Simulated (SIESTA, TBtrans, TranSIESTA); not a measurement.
# Green-function transport: 3 layers of CaO(001) between Ta(100) leads (relaxed at zero bias, lead layers held), part 4 of 4

Aim: how much does the transmission of 3 layers of CaO(001) between Ta(100) leads (relaxed at zero bias, lead layers held) hang on the level of theory, and what does each level cost? The current runs along the third cell vector; the first and last atoms are layers of the leads.

SIESTA 5.4.2, TranSIESTA 5.4.2 and TBtrans 5.4.2; PBE, numerical atomic orbitals (DZP), PseudoDojo norm-conserving files converted to PSML; other levels are named step by step (the session's first sound run).

So far, conductance (G₀): step 5 (T(E) at 0 V) 3.8e-4; step 7 (case periodic cell) 3.6e-4; step 9 (case basis SZP, periodic cell) 6.7e-4.

## 10. The junction at zero bias, case functional LDA, periodic cell

This step: LDA, numerical atomic orbitals (DZP), PseudoDojo norm-conserving files converted to PSML; periodic run of the junction (SIESTA 5.4.2).

Changed here: functional LDA, periodic cell. The functional moves the levels of the channel against the Fermi level. The electrode was run again at this level first.

File DEV.fdf:

```
SystemLabel DEV
NumberOfAtoms 19
NumberOfSpecies 3
%block ChemicalSpeciesLabel
  1 73 Ta
  2 8 O
  3 20 Ca
%endblock ChemicalSpeciesLabel
LatticeConstant 1.0 Ang
%block LatticeVectors
  3.320000 0.000000 0.000000
  0.000000 3.320000 0.000000
  0.000000 0.000000 29.200000
%endblock LatticeVectors
AtomicCoordinatesFormat Ang
%block AtomicCoordinatesAndAtomicSpecies
  0.000000 0.000000 0.830000 1
  1.660000 1.660000 2.490000 1
  0.000000 0.000000 4.150000 1
  1.660000 1.660000 5.810000 1
  -0.000000 0.000000 7.495063 1
  1.660000 1.660000 8.896353 1
  1.660000 1.660000 11.256348 2
  0.000000 -0.000000 11.194615 3
  -0.000000 0.000000 13.771556 2
  1.660000 1.660000 13.765145 3
  1.660000 1.660000 16.281261 2
  -0.000000 0.000000 16.329992 3
  1.660000 1.660000 18.628203 1
  0.000000 0.000000 20.027564 1
  1.660000 1.660000 21.724215 1
  0.000000 0.000000 23.390000 1
  1.660000 1.660000 25.050000 1
  0.000000 0.000000 26.710000 1
  1.660000 1.660000 28.370000 1
%endblock AtomicCoordinatesAndAtomicSpecies
XC.Functional LDA
XC.Authors PW92
PAO.BasisSize DZP
PAO.EnergyShift 0.01 Ry
PAO.SplitNorm 0.15
Mesh.Cutoff 300 Ry
ElectronicTemperature 300 K
Spin non-polarized
MaxSCFIterations 200
SCF.MustConverge true
SCF.DM.Tolerance 0.0001
SCF.H.Tolerance 0.001 eV
SCF.Mixer.Method Pulay
SCF.Mixer.Weight 0.05
SCF.Mixer.History 10
WriteMullikenPop 1
%block kgrid.MonkhorstPack
  8 0 0 0.0
  0 8 0 0.0
  0 0 2 0.0
%endblock kgrid.MonkhorstPack
%block TS.Elecs
  Left
  Right
%endblock TS.Elecs
%block TS.Elec.Left
  HS ELEC.TSHS
  DM-init bulk
  chemical-potential Left
  semi-inf-direction -A3
  electrode-position 1
  bulk true
  Eta 0.0001 eV
  Out-of-core true
  tbt.Out-of-core false
%endblock TS.Elec.Left
%block TS.Elec.Right
  HS ELEC.TSHS
  DM-init bulk
  chemical-potential Right
  semi-inf-direction +A3
  electrode-position end -1
  bulk true
  Eta 0.0001 eV
  Out-of-core true
  tbt.Out-of-core false
%endblock TS.Elec.Right
%block TS.ChemPots
  Left
  Right
%endblock TS.ChemPots
%block TS.ChemPot.Left
  mu V/2
  contour.eq
    begin
      C-Left
      T-Left
    end
%endblock TS.ChemPot.Left
%block TS.Contour.C-Left
  part circle
  from -90.0 eV + V/2 to -10 kT + V/2
  points 40
  method g-legendre
%endblock TS.Contour.C-Left
%block TS.Contour.T-Left
  part tail
  from prev to inf
  points 10
  method g-fermi
%endblock TS.Contour.T-Left
%block TS.ChemPot.Right
  mu -V/2
  contour.eq
    begin
      C-Right
      T-Right
    end
%endblock TS.ChemPot.Right
%block TS.Contour.C-Right
  part circle
  from -90.0 eV - V/2 to -10 kT - V/2
  points 40
  method g-legendre
%endblock TS.Contour.C-Right
%block TS.Contour.T-Right
  part tail
  from prev to inf
  points 10
  method g-fermi
%endblock TS.Contour.T-Right
TS.Elecs.Neglect.Principal true
TS.Contours.Eq.Pole 2.5 eV
%block TS.Contours.nEq
  neq
%endblock TS.Contours.nEq
%block TS.Contour.nEq.neq
  part line
  from -|V|/2 - 5 kT to |V|/2 + 5 kT
  delta 0.02 eV
  method mid-rule
%endblock TS.Contour.nEq.neq
Diag.ParallelOverK true
SaveElectrostaticPotential true
DM.UseSaveDM true
SolutionMethod diagon
TS.HS.Save true
```

The run is started by

```console
> OMP_NUM_THREADS=1 mpirun -n 4 siesta DEV.fdf > lda.scf0.out
```

The program printed:

```text
[...]
initatomlists: Number of atoms, orbitals, and projectors:     19   313   509
siesta: k-grid: Number of k-points = 77
Attempting to read DM from file... Failed...
InitMesh: MESH = 36 x 36 x 320 = 414720
[...]
iscf     Eharris(eV)        E_KS(eV)     FreeEng(eV)     dDmax    Ef(eV) dHmax(eV)
[...]
scf:   25   -27547.702710   -27547.702709   -27547.738016  0.000593 -3.827163  0.002265
   scf:   26   -27547.702709   -27547.702709   -27547.738016  0.000040 -3.827167  0.001654
   scf:   27   -27547.702709   -27547.702709   -27547.738017  0.000105 -3.827081  0.001168
   scf:   28   -27547.702709   -27547.702709   -27547.738017  0.000054 -3.827048  0.000621
[...]
SCF Convergence by DM+H criterion
max |DM_out - DM_in|         :     0.0000542875
max |H_out - H_in|      (eV) :     0.0006209982
SCF cycle converged after 28 iterations
siesta:         Total =  -27547.702709
siesta:         Fermi =      -3.827048
Job completed
```

Elapsed: 90 s, on 4 MPI ranks of Arm Neoverse V2, shared host; peak memory 1.1 GiB.

Counted from each run's Fermi level, the end layer's on-site energies lie 0.033 eV from those of the bulk electrode, a small step on average. The largest force on an atom between the electrode layers is 0.44 eV/Å.

## 11. T(E) at 0 V, case functional LDA, periodic cell

This step: LDA, numerical atomic orbitals (DZP), PseudoDojo norm-conserving files converted to PSML; Hamiltonian of the periodic cell between leads' self-energies (TBtrans 5.4.2).

File TBT.fdf:

```
TS.Voltage 0 eV
TBT.HS DEV.TSHS
%block TBT.k
  16 0 0 0.0
  0 16 0 0.0
  0 0 1 0.0
%endblock TBT.k
%block TBT.Contour.line
  from -0.62 eV to 0.62 eV
  delta 0.04 eV
  method mid-rule
%endblock TBT.Contour.line
TBT.T.Bulk true
TBT.DOS.Gf true
TBT.T.Eig 0
TBT.Elecs.Eta 0.0001 eV
%include DEV.fdf
```

The run is started by

```console
> OMP_NUM_THREADS=1 mpirun -n 4 tbtrans TBT.fdf > lda.tbt0.out
```

The program printed:

```text
[set-up: chosen lines alone; mixer, timer, moment and ruler lines and repeats of a warning are left out throughout]
                           *  WELCOME TO TBtrans  *
reinit: Reading from file TBT.fdf
reinit: System Label: DEV
tbt: Number of transport k-points = 130
tbt: Electronic temperature (reference)             =  300.0000 K
tbt: No applied bias
tbt:           >> Electrodes <<
tbt: >> Left
tbt:   Chemical shift                               =    0.000000 eV
tbt:   Electronic temperature                       =  300.000000 K
[...]
tbt:   Chemical shift                               =    0.000000 eV
tbt:   Electronic temperature                       =  300.000000 K
tbt:   Electrode self-energy imaginary Eta          =  0.1000E-03 eV
ts:              >> TBtrans contour <<
 Left principal cell is perfect!
 Right principal cell is perfect!
Region (11): [A]-device
  [ 5 -- 15 ]
  [ 1 -- 4 ]
  [ 16 -- 19 ]
  [ 12 -- 15 ]
Region (3): [TRI] device region
tbt: [memory] sum of electrode and sparse: 10.361 MB
tbt: Estimated file size of DEV.TBT.nc: 4.866 MB
[...]
Currents (ensure entire Fermi function window):
Left -> Right, V [V] / I [A]:  0.00000     V /  0.00000     A
Left -> Right, V [V] / P [W]:  0.00000     V /  0.00000     W
```

It took 49 s on 4 MPI ranks; peak memory 0.22 GiB.

One spin. The transmission by energy, zero at the Fermi level:

| energy (eV) | transmission |
| --- | --- |
| -0.600 | 3.0e-4 |
| -0.560 | 4.1e-4 |
| -0.520 | 0.0146 |
| -0.480 | 3.4e-4 |
| -0.440 | 3.3e-4 |
| -0.400 | 4.8e-4 |
| -0.360 | 0.00113 |
| -0.320 | 0.00148 |
| -0.280 | 6.7e-4 |
| -0.240 | 4.9e-4 |
| -0.200 | 4.1e-4 |
| -0.160 | 3.8e-4 |
| -0.120 | 3.7e-4 |
| -0.080 | 3.8e-4 |
| -0.040 | 7.2e-4 |
| 0.000 | 4.7e-4 |
| 0.040 | 4.6e-4 |
| 0.080 | 4.8e-4 |
| 0.120 | 5.2e-4 |
| 0.160 | 5.7e-4 |
| 0.200 | 5.9e-4 |
| 0.240 | 0.00218 |
| 0.280 | 5.6e-4 |
| 0.320 | 5.9e-4 |
| 0.360 | 8.9e-4 |
| 0.400 | 0.00154 |
| 0.440 | 0.00381 |
| 0.480 | 0.00359 |
| 0.520 | 0.0102 |
| 0.560 | 0.00243 |
| 0.600 | 0.00383 |

The conductance is 5.1e-4 G0, 35 % over that of the case PBE, DZP. Per area that is a resistance of 2.79 Ω µm².

## 12. Self-consistent junction, 0 V

This step: PBE, numerical atomic orbitals (DZP), PseudoDojo norm-conserving files converted to PSML; periodic run of the junction (SIESTA 5.4.2).

 The transverse mesh named in this case acts in the transmission step alone.

Changes to DEV.fdf since step 10:

```diff
@@ -36,4 +36,4 @@
 %endblock AtomicCoordinatesAndAtomicSpecies
-XC.Functional LDA
-XC.Authors PW92
+XC.Functional GGA
+XC.Authors PBE
 PAO.BasisSize DZP
```

The run is started by

```console
> OMP_NUM_THREADS=1 mpirun -n 4 siesta DEV.fdf > dense.scf0.out
```

The program printed:

```text
[...]
initatomlists: Number of atoms, orbitals, and projectors:     19   313   509
siesta: k-grid: Number of k-points = 77
Attempting to read DM from file... Failed...
InitMesh: MESH = 36 x 36 x 320 = 414720
[...]
iscf     Eharris(eV)        E_KS(eV)     FreeEng(eV)     dDmax    Ef(eV) dHmax(eV)
[...]
scf:   25   -27531.542550   -27531.542550   -27531.578184  0.000149 -3.626399  0.002704
   scf:   26   -27531.542551   -27531.542551   -27531.578185  0.000029 -3.626397  0.001943
   scf:   27   -27531.542555   -27531.542553   -27531.578185  0.000139 -3.626457  0.000622
   scf:   28   -27531.542554   -27531.542554   -27531.578185  0.000015 -3.626452  0.000540
[...]
SCF Convergence by DM+H criterion
max |DM_out - DM_in|         :     0.0000148353
max |H_out - H_in|      (eV) :     0.0005402038
SCF cycle converged after 28 iterations
siesta:         Total =  -27531.542554
siesta:         Fermi =      -3.626452
Job completed
```

The job ended after 91 s (4 MPI ranks; peak memory 1.1 GiB).

Counted from each run's Fermi level, the end layer's on-site energies lie 0.028 eV from those of the bulk electrode, a small step on average.

## 13. Transmission at zero bias

This step: PBE, numerical atomic orbitals (DZP), PseudoDojo norm-conserving files converted to PSML; Hamiltonian of the periodic cell between leads' self-energies (TBtrans 5.4.2).

Changes to TBT.fdf since step 11:

```diff
@@ -3,4 +3,4 @@
 %block TBT.k
-  16 0 0 0.0
-  0 16 0 0.0
+  32 0 0 0.0
+  0 32 0 0.0
   0 0 1 0.0
```

The run is started by

```console
> OMP_NUM_THREADS=1 mpirun -n 4 tbtrans TBT.fdf > dense.tbt0.out
```

The program printed:

```text
[set-up: chosen lines alone; mixer, timer, moment and ruler lines and repeats of a warning are left out throughout]
                           *  WELCOME TO TBtrans  *
reinit: Reading from file TBT.fdf
reinit: System Label: DEV
tbt: Number of transport k-points = 514
tbt: Electronic temperature (reference)             =  300.0000 K
tbt: No applied bias
tbt:           >> Electrodes <<
tbt: >> Left
tbt:   Chemical shift                               =    0.000000 eV
tbt:   Electronic temperature                       =  300.000000 K
[...]
tbt:   Chemical shift                               =    0.000000 eV
tbt:   Electronic temperature                       =  300.000000 K
tbt:   Electrode self-energy imaginary Eta          =  0.1000E-03 eV
ts:              >> TBtrans contour <<
 Left principal cell is perfect!
 Right principal cell is perfect!
Region (11): [A]-device
  [ 5 -- 15 ]
  [ 1 -- 4 ]
  [ 16 -- 19 ]
  [ 12 -- 15 ]
Region (3): [TRI] device region
tbt: [memory] sum of electrode and sparse: 10.424 MB
tbt: Estimated file size of DEV.TBT.nc: 19.228 MB
[...]
Currents (ensure entire Fermi function window):
Left -> Right, V [V] / I [A]:  0.00000     V /  0.00000     A
Left -> Right, V [V] / P [W]:  0.00000     V /  0.00000     W
```

The job ended after 3.1 min (4 MPI ranks; peak memory 0.24 GiB).

One spin. The transmission by energy, zero at the Fermi level:

| energy (eV) | transmission |
| --- | --- |
| -0.600 | 3.7e-4 |
| -0.560 | 0.00154 |
| -0.520 | 0.00145 |
| -0.480 | 4.4e-4 |
| -0.440 | 0.00319 |
| -0.400 | 7.5e-4 |
| -0.360 | 4.7e-4 |
| -0.320 | 0.00104 |
| -0.280 | 5.0e-4 |
| -0.240 | 4.1e-4 |
| -0.200 | 3.7e-4 |
| -0.160 | 6.4e-4 |
| -0.120 | 3.0e-4 |
| -0.080 | 2.9e-4 |
| -0.040 | 3.0e-4 |
| 0.000 | 3.4e-4 |
| 0.040 | 3.4e-4 |
| 0.080 | 3.2e-4 |
| 0.120 | 3.2e-4 |
| 0.160 | 3.4e-4 |
| 0.200 | 3.5e-4 |
| 0.240 | 4.1e-4 |
| 0.280 | 4.1e-4 |
| 0.320 | 4.4e-4 |
| 0.360 | 4.7e-4 |
| 0.400 | 6.0e-4 |
| 0.440 | 6.0e-4 |
| 0.480 | 6.8e-4 |
| 0.520 | 5.6e-4 |
| 0.560 | 8.1e-4 |
| 0.600 | 6.7e-4 |

The conductance is 3.3e-4 G0, 14 % under that of the case PBE, DZP. Per area that is a resistance of 4.37 Ω µm².

## 14. The ladder of levels

This step: transmission of one junction over levels of basis, functional and code, with cost (SIESTA post-processed).

The levels are set side by side. They share one geometry, unless a row names other leads, so they differ by the settings that each row names.

Times from shared hosts. Ladder, by row:

| level | program | T at E_F, sum over listed spins | conductance (G0) | r.m.s. of T(E) from the first row | core-minutes, all zero-bias steps |
| --- | --- | --- | --- | --- | --- |
| PBE, DZP | TBtrans | 4.75e-4 | 3.78e-4 | 0 | 18.95 |
| periodic cell | TBtrans | 4.58e-4 | 3.64e-4 | 2.68e-4 | 10.13 |
| basis SZP, periodic cell | TBtrans | 0.00113 | 6.72e-4 | 0.005685 | 4.75 |
| functional LDA, periodic cell | TBtrans | 4.69e-4 | 5.11e-4 | 0.002795 | 10.01 |
| periodic cell, transverse k mesh 32×32 | TBtrans | 3.42e-4 | 3.25e-4 | 7.10e-4 | 19.35 |

1e-10 stands for smaller values and for energies where a level's lead has no channel. The transmission by energy, zero at the Fermi level:

| energy (eV) | PBE, DZP | periodic cell | basis SZP, periodic cell | functional LDA, periodic cell | periodic cell, transverse k mesh … |
| --- | --- | --- | --- | --- | --- |
| -0.600 | 7.4e-4 | 2.8e-4 | 3.8e-4 | 3.0e-4 | 3.7e-4 |
| -0.520 | 0.00361 | 0.00469 | 0.00118 | 0.0146 | 0.00145 |
| -0.440 | 3.0e-4 | 3.2e-4 | 0.00198 | 3.3e-4 | 0.00319 |
| -0.360 | 7.1e-4 | 6.8e-4 | 6.0e-4 | 0.00113 | 4.7e-4 |
| -0.320 | 0.00153 | 0.00134 | 0.00153 | 0.00148 | 0.00104 |
| -0.240 | 4.8e-4 | 3.7e-4 | 4.5e-4 | 4.9e-4 | 4.1e-4 |
| -0.160 | 3.1e-4 | 3.0e-4 | 3.7e-4 | 3.8e-4 | 6.4e-4 |
| -0.080 | 2.9e-4 | 2.8e-4 | 3.7e-4 | 3.8e-4 | 2.9e-4 |
| 0.000 | 4.7e-4 | 4.6e-4 | 0.00113 | 4.7e-4 | 3.4e-4 |
| 0.080 | 3.3e-4 | 3.2e-4 | 5.4e-4 | 4.8e-4 | 3.2e-4 |
| 0.160 | 3.6e-4 | 3.7e-4 | 6.5e-4 | 5.7e-4 | 3.4e-4 |
| 0.240 | 3.8e-4 | 3.9e-4 | 0.00143 | 0.00218 | 4.1e-4 |
| 0.360 | 3.7e-4 | 3.6e-4 | 0.00108 | 8.9e-4 | 4.7e-4 |
| 0.440 | 7.3e-4 | 7.7e-4 | 0.0103 | 0.00381 | 6.0e-4 |
| 0.480 | 0.00104 | 0.00128 | 0.0151 | 0.00359 | 6.8e-4 |
| 0.520 | 8.5e-4 | 0.00102 | 0.0162 | 0.0102 | 5.6e-4 |
| 0.600 | 5.2e-4 | 6.4e-4 | 0.0153 | 0.00383 | 6.7e-4 |

## 15. Outcome

| Quantity | Value |
| --- | --- |
| conductance, PBE, DZP | 3.8e-4 G₀ |
| conductance, periodic cell | 3.6e-4 G₀ |
| conductance, basis SZP, periodic cell | 6.7e-4 G₀ |
| conductance, functional LDA, periodic cell | 5.1e-4 G₀ |
| conductance, periodic cell, transverse k mesh 32×32 | 3.3e-4 G₀ |
| largest force component left on a free atom in the relaxation shown, at its settings | 0.0512 eV/Å |

The conductance is 3.8e-4 G0 by PBE, DZP and spans 3.3e-4 (periodic cell, transverse k mesh 32×32) to 6.7e-4 G0 (basis SZP, periodic cell) over the 5 levels of the ladder counted here; side tests aren't counted. So the choice decides the result. In the case PBE, DZP the junction passes 0.015 % of what the lead's channels allow, which is tunnelling. Among rungs that give a conductance the cost spans 4.8 to 19 core-minutes on shared hosts, where costs within about 30 % count as alike and the number of cycles enters too; among the ladder's rungs the cheapest within 10 % of the conductance by PBE, DZP is periodic cell, a match at the Fermi level that need not hold over the whole curve. In the case basis SZP, periodic cell T(E) doesn't run one way near the Fermi level; it lies from 3.7e-4 to 0.0011 within 0.08 eV. T(E) is not on one transverse mesh throughout (16×16 and 32×32), so differences between cases hold the meshes' errors too. TranSIESTA warns that the electrodes have fewer than the 20 k-points along the current that it recommends. The first level has open boundaries; rungs on a periodic cell are best compared with each other, since against an open run the change of boundary enters too. The barrier is strained to the lead's lattice, with one termination and registry; semilocal functionals give it too small a gap. Spin-orbit coupling is left out. Of the session's 17 records, 4 are not shown: repeated electrode runs and relaxations, cycles of the same form as earlier ones, some side tests of settings, or summaries that rest on unsound runs.

[Logs are printed without paths, hosts, clocks, repeated set-up lines and the standing remarks that a program may print on its own settings, such as how far it seeks lower states.]

[Hosts, paths, dates, database ids (printed as entryN), source tags and the programs' standing remarks are cut or masked in the printed files.]

[The hand estimate by Mott's formula is printed only where it lies within 25 % of the full integral.]
